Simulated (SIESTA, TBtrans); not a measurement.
# 21 atomic layers of AlAs(001), As-terminated, between Au(100) leads (relaxed at zero bias, lead layers held): electron transport, part 2 of 3

Which level of theory is enough for the transmission of 21 atomic layers of AlAs(001), As-terminated, between Au(100) leads (relaxed at zero bias, lead layers held)? The current runs along the third cell vector; the first and last atoms are layers of the leads.

SIESTA 5.4.2 and TBtrans 5.4.2; PBE, numerical atomic orbitals (DZP), PseudoDojo norm-conserving files converted to PSML; other levels are named step by step (the session's first sound run).

So far. Step 2 (Relaxing the channel): The path lists 5 of the run's 6 geometries; the energy of the last one is missing from the table. From the first geometry to the last the energy changes by -0.361 eV. Step 3 (The electrode): SIESTA lists orbital radii in bohr. The longest on the lead's atoms, 6.13 bohr, is 3.24 Å, so two such orbitals overlap up to 6.49 Å; the nearest atoms of layers two apart are 10.63 Å apart. The projectors of the pseudopotentials let the Hamiltonian reach a little farther than the overlap.

## Step 4: The junction at zero bias, case PBE, DZP, periodic

This step: PBE, numerical atomic orbitals (DZP), PseudoDojo norm-conserving files converted to PSML; periodic run of the junction (SIESTA 5.4.2).

System of this step: 21 atomic layers of AlAs(001), As-terminated, between Au(100) leads as built, then relaxed. The cell holds 47 atoms: 26 Au, 11 As and 10 Al. Its edges and angles: a = 4.170 Å, b = 4.170 Å, c = 56.123 Å, α = 90.0°, β = 90.0°, γ = 90.0°. Regions: left electrode layer, 8 atoms (8 Au); scattering region, 31 atoms (10 Au, 11 As and 10 Al); right electrode layer, 8 atoms (8 Au). The structure's axis is c.

The junction runs as a periodic cell, and its Hamiltonian is saved for the transmission.

Contents of DEV.fdf:

```
SystemLabel DEV
NumberOfAtoms 47
NumberOfSpecies 3
%block ChemicalSpeciesLabel
  1 79 Au
  2 33 As
  3 13 Al
%endblock ChemicalSpeciesLabel
LatticeConstant 1.0 Ang
%block LatticeVectors
  4.170000 0.000000 0.000000
  0.000000 4.170000 0.000000
  0.000000 0.000000 56.123324
%endblock LatticeVectors
AtomicCoordinatesFormat Ang
%block AtomicCoordinatesAndAtomicSpecies
  0.000000 0.000000 1.042500 1
  2.085000 2.085000 1.042500 1
  2.085000 0.000000 3.127500 1
  0.000000 2.085000 3.127500 1
  0.000000 0.000000 5.212500 1
  2.085000 2.085000 5.212500 1
  2.085000 0.000000 7.297500 1
  0.000000 2.085000 7.297500 1
  0.000000 -0.000000 9.337979 1
  2.085000 2.085000 9.319828 1
  2.085000 0.000000 11.290680 1
  -0.000000 2.085000 11.519629 1
  0.000000 -0.000000 13.173854 2
  2.085000 0.000000 14.513900 3
  2.085000 2.085000 15.862287 2
  0.000000 2.085000 17.247631 3
  -0.000000 -0.000000 18.646220 2
  2.085000 -0.000000 20.044697 3
  2.085000 2.085000 21.443254 2
  0.000000 2.085000 22.838307 3
  0.000000 -0.000000 24.234760 2
  2.085000 -0.000000 25.627884 3
  2.085000 2.085000 27.022215 2
  -0.000000 2.085000 28.414400 3
  -0.000000 -0.000000 29.806733 2
  2.085000 -0.000000 31.200766 3
  2.085000 2.085000 32.593474 2
  -0.000000 2.085000 33.990968 3
  -0.000000 0.000000 35.387544 2
  2.085000 0.000000 36.786431 3
  2.085000 2.085000 38.171297 2
  0.000000 2.085000 39.521608 3
  0.000000 -0.000000 40.859443 2
  2.085000 -0.000000 42.517769 1
  0.000000 2.085000 42.746917 1
  0.000000 -0.000000 44.702704 1
  2.085000 2.085000 44.724615 1
  2.085000 0.000000 46.763372 1
  0.000000 2.085000 46.769246 1
  0.000000 0.000000 48.825824 1
  2.085000 2.085000 48.825824 1
  2.085000 0.000000 50.910824 1
  0.000000 2.085000 50.910824 1
  0.000000 0.000000 52.995824 1
  2.085000 2.085000 52.995824 1
  2.085000 0.000000 55.080824 1
  0.000000 2.085000 55.080824 1
%endblock AtomicCoordinatesAndAtomicSpecies
XC.Functional GGA
XC.Authors PBE
PAO.BasisSize DZP
PAO.EnergyShift 0.01 Ry
PAO.SplitNorm 0.15
Mesh.Cutoff 300 Ry
ElectronicTemperature 300 K
Spin non-polarized
MaxSCFIterations 200
SCF.MustConverge true
SCF.DM.Tolerance 0.0001
SCF.H.Tolerance 0.001 eV
SCF.Mixer.Method Pulay
SCF.Mixer.Weight 0.05
SCF.Mixer.History 10
WriteMullikenPop 1
%block kgrid.MonkhorstPack
  6 0 0 0.0
  0 6 0 0.0
  0 0 2 0.0
%endblock kgrid.MonkhorstPack
%block TS.Elecs
  Left
  Right
%endblock TS.Elecs
%block TS.Elec.Left
  HS ELEC.TSHS
  DM-init bulk
  chemical-potential Left
  semi-inf-direction -A3
  electrode-position 1
  bulk true
  Eta 0.0001 eV
  Out-of-core true
  tbt.Out-of-core false
%endblock TS.Elec.Left
%block TS.Elec.Right
  HS ELEC.TSHS
  DM-init bulk
  chemical-potential Right
  semi-inf-direction +A3
  electrode-position end -1
  bulk true
  Eta 0.0001 eV
  Out-of-core true
  tbt.Out-of-core false
%endblock TS.Elec.Right
%block TS.ChemPots
  Left
  Right
%endblock TS.ChemPots
%block TS.ChemPot.Left
  mu V/2
  contour.eq
    begin
      C-Left
      T-Left
    end
%endblock TS.ChemPot.Left
%block TS.Contour.C-Left
  part circle
  from -130.0 eV + V/2 to -10 kT + V/2
  points 40
  method g-legendre
%endblock TS.Contour.C-Left
%block TS.Contour.T-Left
  part tail
  from prev to inf
  points 10
  method g-fermi
%endblock TS.Contour.T-Left
%block TS.ChemPot.Right
  mu -V/2
  contour.eq
    begin
      C-Right
      T-Right
    end
%endblock TS.ChemPot.Right
%block TS.Contour.C-Right
  part circle
  from -130.0 eV - V/2 to -10 kT - V/2
  points 40
  method g-legendre
%endblock TS.Contour.C-Right
%block TS.Contour.T-Right
  part tail
  from prev to inf
  points 10
  method g-fermi
%endblock TS.Contour.T-Right
TS.Elecs.Neglect.Principal true
TS.Contours.Eq.Pole 2.5 eV
%block TS.Contours.nEq
  neq
%endblock TS.Contours.nEq
%block TS.Contour.nEq.neq
  part line
  from -|V|/2 - 5 kT to |V|/2 + 5 kT
  delta 0.02 eV
  method mid-rule
%endblock TS.Contour.nEq.neq
Diag.ParallelOverK true
SaveElectrostaticPotential true
DM.UseSaveDM true
SolutionMethod diagon
TS.HS.Save true
```

Command:

```console
> OMP_NUM_THREADS=1 mpirun -n 4 siesta DEV.fdf > periodic.scf0.out
```

The program printed:

```text
[set-up: chosen lines alone; mixer, timer, moment and ruler lines and repeats of a warning are left out throughout]
                           *  WELCOME TO SIESTA  *
reinit: Reading from file DEV.fdf
reinit: System Label: DEV
Semicore shell(s) with  8 electrons included in the valence for Au
Semicore shell(s) with 10 electrons included in the valence for As
# WARNING: This information might be incomplete!
siesta: System type = bulk
initatomlists: Number of atoms, orbitals, and projectors:     47   822  1028
redata: Spin configuration                          = none
redata: Mesh Cutoff                                 =   300.0000 Ry
redata: Max. number of SCF Iter                     =      200
Total number of electrons:   689.000000
siesta: k-grid: Number of k-points = 46
Attempting to read DM from file... Failed...
InitMesh: MESH = 48 x 48 x 600 = 1382400
InitMesh: Mesh cutoff (required, used) =   300.000   315.877 Ry
[...]
iscf     Eharris(eV)        E_KS(eV)     FreeEng(eV)     dDmax    Ef(eV) dHmax(eV)
   scf:    1   -84311.407003  -119560.569423  -119560.754429  1.677356 -0.554571**********
   scf:    2  3133830.849609   869432.636849   869432.596313 31.121490-13.358974**********
   scf:    3  -298178.339311  -121915.989993  -121916.033222 31.344020 -1.846826**********
   scf:    4  -140808.933136  -134531.436537  -134531.481065  5.021965 -2.350390368.731163
   scf:    5  -137113.941613  -136647.338234  -136647.370765  0.801449 -2.429032178.590861
   scf:    6  -137182.155727  -137105.632356  -137105.663849  0.287514 -2.426463 45.101263
   scf:    7  -137158.178628  -137139.234052  -137139.258139  0.154674 -2.431035 24.852179
   scf:    8  -137171.379854  -137159.488785  -137159.510344  0.179220 -2.449467  9.824808
   scf:    9  -137174.632994  -137167.597048  -137167.617518  0.077300 -2.472420  7.838254
   scf:   10  -137202.291364  -137188.531337  -137188.547065  0.325496 -2.591846  4.170008
   scf:   11  -137191.955271  -137190.495786  -137190.512073  0.075640 -2.605189  4.337154
   scf:   12  -137191.792347  -137191.318810  -137191.334528  0.058310 -2.610149  3.328331
   scf:   13  -137191.552904  -137191.501592  -137191.516966  0.028150 -2.626723  2.186264
   scf:   14  -137191.488008  -137191.499116  -137191.514889  0.009407 -2.632997  2.335991
   scf:   15  -137191.501276  -137191.514692  -137191.530405  0.017082 -2.651513  1.740886
   scf:   16  -137191.609208  -137191.571633  -137191.587159  0.008305 -2.679222  0.934673
   scf:   17  -137191.581671  -137191.591036  -137191.606812  0.010583 -2.735548  0.441213
   scf:   18  -137191.593976  -137191.594208  -137191.610036  0.003827 -2.726774  0.225508
   scf:   19  -137191.594714  -137191.594862  -137191.610646  0.000916 -2.731596  0.109022
   scf:   20  -137191.596132  -137191.595573  -137191.611362  0.002047 -2.733812  0.055162
   scf:   21  -137191.596065  -137191.595845  -137191.611619  0.000894 -2.736867  0.048169
   scf:   22  -137191.596054  -137191.595964  -137191.611734  0.001010 -2.738245  0.026839
   scf:   23  -137191.596034  -137191.596004  -137191.611766  0.000585 -2.739195  0.011711
   scf:   24  -137191.596015  -137191.596010  -137191.611771  0.000110 -2.739484  0.008284
   scf:   25  -137191.596027  -137191.596019  -137191.611777  0.000165 -2.739658  0.005581
   scf:   26  -137191.596033  -137191.596026  -137191.611781  0.000111 -2.739650  0.004786
   scf:   27  -137191.596039  -137191.596033  -137191.611784  0.000147 -2.739595  0.003942
   scf:   28  -137191.596046  -137191.596039  -137191.611786  0.000189 -2.739521  0.001752
   scf:   29  -137191.596043  -137191.596041  -137191.611787  0.000102 -2.739504  0.000916
   scf:   30  -137191.596043  -137191.596042  -137191.611787  0.000037 -2.739506  0.000633
SCF Convergence by DM+H criterion
max |DM_out - DM_in|         :     0.0000367557
max |H_out - H_in|      (eV) :     0.0006328959
SCF cycle converged after 30 iterations
[...]
siesta: E_KS(eV) =          -137191.5960
[...]
Max    0.279536    constrained
[...]
siesta: Final energy (eV):
siesta:  Band Struct. =  -21742.684941
siesta:       Kinetic =   53120.021239
siesta:       Hartree =  702884.842926
siesta:         Edftu =       0.000000
siesta:       Eso     =       0.000000
siesta:    Ext. field =       0.000000
siesta:         Exch. =  -24351.723250
siesta:         Corr. =   -1473.392913
siesta:     Bulk bias =       0.000000
siesta:   Exch.-corr. =  -25825.116163
siesta:  Ion-electron =-1462318.200026
siesta:       Ion-ion =  594946.855982
siesta:       Ekinion =       0.000000
siesta: D3 dispersion =       0.000000
siesta:         Total = -137191.596042
siesta:         Fermi =      -2.739506
[...]
WARNING: BASIS_ENTHALPY and BASIS_HARRIS_ENTHALPY files are deprecated. They will be removed in future releases.
[...]
Job completed
Job completed
```

Wall time 14 min (4 MPI ranks of Arm Neoverse V2, shared host); peak memory 1.9 GiB.

This step gave:

* free energy: -137191.6118 eV
* Fermi energy: -2.740 eV
* orbitals: 822
* lead step: -0.01668 eV

This run is periodic; the leads' self-energies come in only at the next step. Counted from each run's Fermi level, the end layer's on-site energies lie 0.017 eV from those of the bulk electrode, a small step on average.

## Step 5: Transmission at zero bias, case PBE, DZP, periodic

This step: PBE, numerical atomic orbitals (DZP), PseudoDojo norm-conserving files converted to PSML; Hamiltonian of the periodic cell between leads' self-energies (TBtrans 5.4.2).

T(E) comes from the Green function of the saved Hamiltonian with both leads attached, energy by energy.

Contents of TBT.fdf:

```
TS.Voltage 0 eV
TBT.HS DEV.TSHS
%block TBT.k
  8 0 0 0.0
  0 8 0 0.0
  0 0 1 0.0
%endblock TBT.k
%block TBT.Contour.line
  from -1.02 eV to 1.02 eV
  delta 0.04 eV
  method mid-rule
%endblock TBT.Contour.line
TBT.T.Bulk true
TBT.DOS.Gf true
TBT.T.Eig 3
TBT.Elecs.Eta 0.0001 eV
%include DEV.fdf
```

Command:

```console
> OMP_NUM_THREADS=1 mpirun -n 4 tbtrans TBT.fdf > periodic.tbt0.out
```

The program printed:

```text
[set-up: chosen lines alone; mixer, timer, moment and ruler lines and repeats of a warning are left out throughout]
                           *  WELCOME TO TBtrans  *
reinit: Reading from file TBT.fdf
reinit: System Label: DEV
tbt: Number of transport k-points = 34
tbt: Electronic temperature (reference)             =  300.0000 K
tbt: No applied bias
tbt:           >> Electrodes <<
tbt: >> Left
tbt:   Chemical shift                               =    0.000000 eV
tbt:   Electronic temperature                       =  300.000000 K
tbt:   Electrode self-energy imaginary Eta          =  0.1000E-03 eV
tbt: >> Right
tbt:   Chemical shift                               =    0.000000 eV
tbt:   Electronic temperature                       =  300.000000 K
tbt:   Electrode self-energy imaginary Eta          =  0.1000E-03 eV
ts:              >> TBtrans contour <<
 Left principal cell is perfect!
 Right principal cell is perfect!
Region (31): [A]-device
  [ 9 -- 39 ]
  [ 1 -- 8 ]
  [ 9 -- 14 ]
  [ 40 -- 47 ]
  [ 34 -- 39 ]
Region (6): [TRI] device region
tbt: [memory] sum of electrode and sparse: 15.123 MB
tbt: Estimated file size of DEV.TBT.nc: 5.486 MB
[...]
Currents (ensure entire Fermi function window):
Left -> Right, V [V] / I [A]:  0.00000     V /  0.00000     A
Left -> Right, V [V] / P [W]:  0.00000     V /  0.00000     W
```

Run time: 2.6 min. Hardware: 4 MPI ranks; peak memory 0.25 GiB.

This step gave:

- transmission at the Fermi level: 1.57e-4
- open channels of the lead: 1.827
- conductance: 1.58e-4 G₀
- conductance per area: 7.05e10 S/m²
- thermopower: 7.620 μV/K

One spin. Transmission against energy, zero at the Fermi level:

| energy (eV) | transmission |
| --- | --- |
| -1.000 | 0.0163 |
| -0.920 | 0.00714 |
| -0.880 | 0.00544 |
| -0.800 | 0.00324 |
| -0.720 | 0.00200 |
| -0.640 | 0.00140 |
| -0.600 | 0.00133 |
| -0.520 | 7.9e-4 |
| -0.440 | 5.1e-4 |
| -0.360 | 3.7e-4 |
| -0.320 | 3.1e-4 |
| -0.240 | 2.5e-4 |
| -0.160 | 2.0e-4 |
| -0.120 | 1.9e-4 |
| -0.040 | 1.6e-4 |
| 0.000 | 1.6e-4 |
| 0.040 | 1.5e-4 |
| 0.120 | 1.5e-4 |
| 0.160 | 1.5e-4 |
| 0.240 | 1.5e-4 |
| 0.320 | 1.7e-4 |
| 0.360 | 1.8e-4 |
| 0.440 | 2.2e-4 |
| 0.520 | 2.9e-4 |
| 0.600 | 6.2e-4 |
| 0.640 | 3.5e-4 |
| 0.720 | 7.8e-4 |
| 0.760 | 0.00947 |
| 0.800 | 0.00282 |
| 0.880 | 0.00742 |
| 0.920 | 0.0175 |
| 1.000 | 0.00242 |

At the mean Fermi level; k in fractions of b1, b2. Transmission by k:

| k1 | k2 | weight | t |
| --- | --- | --- | --- |
| -0.375 | 0 | 0.03125 | 1.16e-4 |
| -0.25 | 0 | 0.03125 | 6.80e-5 |
| -0.125 | 0 | 0.03125 | 2.16e-5 |
| 0 | 0 | 0.01562 | 0.008803 |
| 0.5 | 0 | 0.01562 | 1.89e-4 |
| -0.375 | 0.125 | 0.03125 | 2.28e-7 |
| -0.25 | 0.125 | 0.03125 | 1.66e-6 |
| -0.125 | 0.125 | 0.03125 | 4.16e-6 |
| 0 | 0.125 | 0.03125 | 2.19e-5 |
| 0.125 | 0.125 | 0.03125 | 4.16e-6 |
| 0.25 | 0.125 | 0.03125 | 1.66e-6 |
| 0.375 | 0.125 | 0.03125 | 2.28e-7 |
| 0.5 | 0.125 | 0.03125 | 7.40e-9 |
| -0.375 | 0.25 | 0.03125 | 7.14e-8 |
| -0.25 | 0.25 | 0.03125 | 1.20e-8 |
| -0.125 | 0.25 | 0.03125 | 1.73e-6 |
| 0 | 0.25 | 0.03125 | 6.68e-5 |
| 0.125 | 0.25 | 0.03125 | 1.73e-6 |
| 0.25 | 0.25 | 0.03125 | 1.20e-8 |
| 0.375 | 0.25 | 0.03125 | 7.14e-8 |
| 0.5 | 0.25 | 0.03125 | 1.45e-7 |
| -0.375 | 0.375 | 0.03125 | 4.54e-7 |
| -0.25 | 0.375 | 0.03125 | 7.21e-8 |
| -0.125 | 0.375 | 0.03125 | 2.18e-7 |
| 0 | 0.375 | 0.03125 | 1.24e-4 |
| 0.125 | 0.375 | 0.03125 | 2.18e-7 |
| 0.25 | 0.375 | 0.03125 | 7.21e-8 |
| 0.375 | 0.375 | 0.03125 | 4.54e-7 |
| 0.5 | 0.375 | 0.03125 | 5.12e-7 |
| -0.375 | 0.5 | 0.03125 | 5.01e-7 |
| -0.25 | 0.5 | 0.03125 | 1.36e-7 |
| -0.125 | 0.5 | 0.03125 | 6.05e-9 |
| 0 | 0.5 | 0.01562 | 1.60e-4 |
| 0.5 | 0.5 | 0.01562 | 6.37e-15 |

Mulliken DOS an atom, one spin over height of the atomic layer and energy from the Fermi level.

Values in states/eV, 12 rows by 16 columns, each cell a mean:
```
0.126 0.117 0.076 0.037 0.020 0.014 0.013 0.013 0.014 0.014 0.016 0.028 0.051 0.114 0.119 0.127
0.149 0.120 0.074 0.042 0.032 0.019 0.011 0.006 0.008 0.017 0.026 0.034 0.052 0.106 0.132 0.169
0.122 0.103 0.051 0.019 0.007 0.003 0.002 0.001 0.002 0.002 0.005 0.013 0.032 0.086 0.112 0.138
0.122 0.107 0.047 0.017 0.006 0.002 0.001 0.001 0.001 0.001 0.004 0.012 0.030 0.086 0.114 0.135
0.127 0.122 0.048 0.018 0.006 0.002 0.001 0.000 0.001 0.001 0.004 0.012 0.036 0.129 0.142 0.138
0.144 0.215 0.059 0.021 0.007 0.002 0.001 0.000 0.001 0.001 0.004 0.014 0.036 0.162 0.164 0.127
0.158 0.212 0.059 0.019 0.007 0.002 0.001 0.000 0.001 0.001 0.004 0.013 0.039 0.166 0.177 0.143
0.140 0.177 0.059 0.020 0.008 0.003 0.001 0.001 0.001 0.002 0.006 0.015 0.041 0.139 0.163 0.149
0.152 0.163 0.055 0.019 0.008 0.003 0.001 0.001 0.001 0.002 0.005 0.014 0.039 0.123 0.155 0.157
0.142 0.166 0.058 0.022 0.009 0.005 0.003 0.002 0.002 0.004 0.007 0.017 0.044 0.127 0.159 0.136
0.143 0.175 0.059 0.024 0.009 0.004 0.002 0.002 0.002 0.003 0.006 0.018 0.046 0.133 0.164 0.121
0.154 0.180 0.066 0.031 0.017 0.011 0.010 0.010 0.009 0.010 0.014 0.027 0.053 0.138 0.172 0.129
```
Columns: height of the atomic layer (Å) from 9.33 to 46.8 (not evenly spaced); rows upwards: energy from the Fermi level (eV) from -1 to 1.

One spin. Open channels of the lead against energy, zero at the Fermi level:

| energy (eV) | open channels of the lead |
| --- | --- |
| -1.000 | 1.58 |
| -0.920 | 1.58 |
| -0.800 | 1.70 |
| -0.720 | 1.70 |
| -0.600 | 1.76 |
| -0.520 | 1.76 |
| -0.440 | 1.76 |
| -0.320 | 1.70 |
| -0.240 | 1.70 |
| -0.160 | 1.83 |
| -0.040 | 1.83 |
| 0.000 | 1.83 |
| 0.040 | 1.83 |
| 0.160 | 2.01 |
| 0.240 | 2.01 |
| 0.320 | 2.01 |
| 0.440 | 2.01 |
| 0.520 | 2.01 |
| 0.600 | 2.01 |
| 0.720 | 2.01 |
| 0.800 | 2.14 |
| 0.920 | 2.14 |
| 1.000 | 1.89 |

One spin; device region. The density of states, device by energy, zero at the Fermi level; read off at these points:

| energy (eV) | density of states, device (states/eV) |
| --- | --- |
| -1.000 | 2.72 |
| -0.920 | 2.33 |
| -0.880 | 2.25 |
| -0.800 | 2.23 |
| -0.720 | 2.15 |
| -0.640 | 2.14 |
| -0.600 | 2.30 |
| -0.520 | 2.08 |
| -0.440 | 2.09 |
| -0.360 | 2.57 |
| -0.320 | 2.33 |
| -0.240 | 2.16 |
| -0.160 | 2.43 |
| -0.120 | 2.52 |
| -0.040 | 2.29 |
| 0.000 | 2.35 |
| 0.040 | 2.47 |
| 0.120 | 2.13 |
| 0.160 | 1.98 |
| 0.240 | 1.83 |
| 0.320 | 2.24 |
| 0.360 | 1.74 |
| 0.440 | 1.72 |
| 0.520 | 1.70 |
| 0.600 | 1.71 |
| 0.640 | 1.69 |
| 0.720 | 2.12 |
| 0.760 | 3.10 |
| 0.800 | 2.14 |
| 0.880 | 2.16 |
| 0.920 | 2.51 |
| 1.000 | 1.80 |

Table of eigenchannel transmission by energy, zero at the Fermi level:

| energy (eV) | channel 1 | channel 2 |
| --- | --- | --- |
| -1.000 | 0.0163 | 3.1e-5 |
| -0.920 | 0.00712 | 1.9e-5 |
| -0.880 | 0.00543 | 1.5e-5 |
| -0.800 | 0.00323 | 1.0e-5 |
| -0.720 | 0.00199 | 7.6e-6 |
| -0.640 | 0.00140 | 5.8e-6 |
| -0.600 | 0.00133 | 5.2e-6 |
| -0.520 | 7.9e-4 | 4.3e-6 |
| -0.440 | 5.0e-4 | 3.8e-6 |
| -0.360 | 3.7e-4 | 3.4e-6 |
| -0.320 | 3.1e-4 | 3.3e-6 |
| -0.240 | 2.4e-4 | 3.2e-6 |
| -0.160 | 2.0e-4 | 3.3e-6 |
| -0.120 | 1.8e-4 | 3.4e-6 |
| -0.040 | 1.6e-4 | 3.6e-6 |
| 0.000 | 1.5e-4 | 3.9e-6 |
| 0.040 | 1.5e-4 | 4.2e-6 |
| 0.120 | 1.4e-4 | 5.0e-6 |
| 0.160 | 1.4e-4 | 5.6e-6 |
| 0.240 | 1.5e-4 | 7.3e-6 |
| 0.320 | 1.6e-4 | 1.0e-5 |
| 0.360 | 1.7e-4 | 1.3e-5 |
| 0.440 | 2.0e-4 | 2.0e-5 |
| 0.520 | 2.7e-4 | 2.9e-5 |
| 0.600 | 5.8e-4 | 4.0e-5 |
| 0.640 | 3.1e-4 | 4.7e-5 |
| 0.720 | 7.1e-4 | 6.9e-5 |
| 0.800 | 0.00272 | 1.1e-4 |
| 0.880 | 0.00724 | 1.8e-4 |
| 0.920 | 0.0173 | 2.4e-4 |
| 1.000 | 0.00194 | 4.8e-4 |

The conductance is 1.6e-4 G0. The largest eigenchannels at the Fermi level pass 1.5e-4 and 3.9e-6 (means over the transverse mesh). The thermopower is positive, since T(E) falls through the Fermi level. A single transverse k-point gives 88 % of T at the Fermi level, so the value hangs on the mesh. By hand: With G0 = 2e²/h = 77.48 µS, G = 1.6e-4 × 77.48 µS = 0.0123 µS, a resistance of 81.6 MΩ a cell. Mott's formula S = −(π²k²T/3e) d ln T/dE has the factor 7.33 µV/K × eV at 300 K; T(−0.05 eV) = 1.67e-4 and T(+0.05 eV) = 1.50e-4 give a slope of -1.02 per eV and S ≈ 7.46 µV/K, against 7.62 from the full integral. Per area that is a resistance of 14.2 Ω µm². The largest transmission lies at normal incidence, 0.0088.

## Step 6: Self-consistent junction, 0 V, case basis SZP

This step: PBE, numerical atomic orbitals (SZP), PseudoDojo norm-conserving files converted to PSML; periodic run of the junction (SIESTA 5.4.2).

Changed here: basis SZP. A smaller basis is cheaper as a rule and a larger one more complete; the conductance shows what that is worth. The electrode was run again at this level first.

DEV.fdf, as its differences from that of step 4:

```diff
@@ -66,3 +66,3 @@
 XC.Authors PBE
-PAO.BasisSize DZP
+PAO.BasisSize SZP
 PAO.EnergyShift 0.01 Ry
```

Command:

```console
> OMP_NUM_THREADS=1 mpirun -n 4 siesta DEV.fdf > szp.scf0.out
```

The program printed:

```text
[...]
initatomlists: Number of atoms, orbitals, and projectors:     47   582  1028
siesta: k-grid: Number of k-points = 46
Attempting to read DM from file... Failed...
InitMesh: MESH = 48 x 48 x 600 = 1382400
[...]
iscf     Eharris(eV)        E_KS(eV)     FreeEng(eV)     dDmax    Ef(eV) dHmax(eV)
[...]
scf:   31  -137172.842867  -137172.842866  -137172.859515  0.000068 -2.765950  0.002226
   scf:   32  -137172.842869  -137172.842867  -137172.859516  0.000034 -2.766021  0.001466
   scf:   33  -137172.842868  -137172.842868  -137172.859516  0.000012 -2.766041  0.001198
   scf:   34  -137172.842870  -137172.842869  -137172.859516  0.000023 -2.766032  0.000693
[...]
SCF Convergence by DM+H criterion
max |DM_out - DM_in|         :     0.0000225380
max |H_out - H_in|      (eV) :     0.0006932575
SCF cycle converged after 34 iterations
siesta:         Total = -137172.842869
siesta:         Fermi =      -2.766032
Job completed
```

Wall time 6.2 min (4 MPI ranks); peak memory 1.5 GiB.

Numbers from this step:

* free energy: -137172.8595 eV
* Fermi energy: -2.766 eV
* orbitals: 582
* lead step: -0.009725 eV

Counted from each run's Fermi level, the end layer's on-site energies lie 0.0097 eV from those of the bulk electrode, a small step on average. The largest force on an atom between the electrode layers is 0.88 eV/Å.

[end of part 2 of 3]

[Logs are printed without paths, hosts, clocks, repeated set-up lines and the standing remarks that a program may print on its own settings, such as how far it seeks lower states.]

[Hosts, paths, dates, database ids (printed as entryN), source tags and the programs' standing remarks are cut or masked in the printed files.]

[The hand estimate by Mott's formula is printed only where it lies within 25 % of the full integral.]
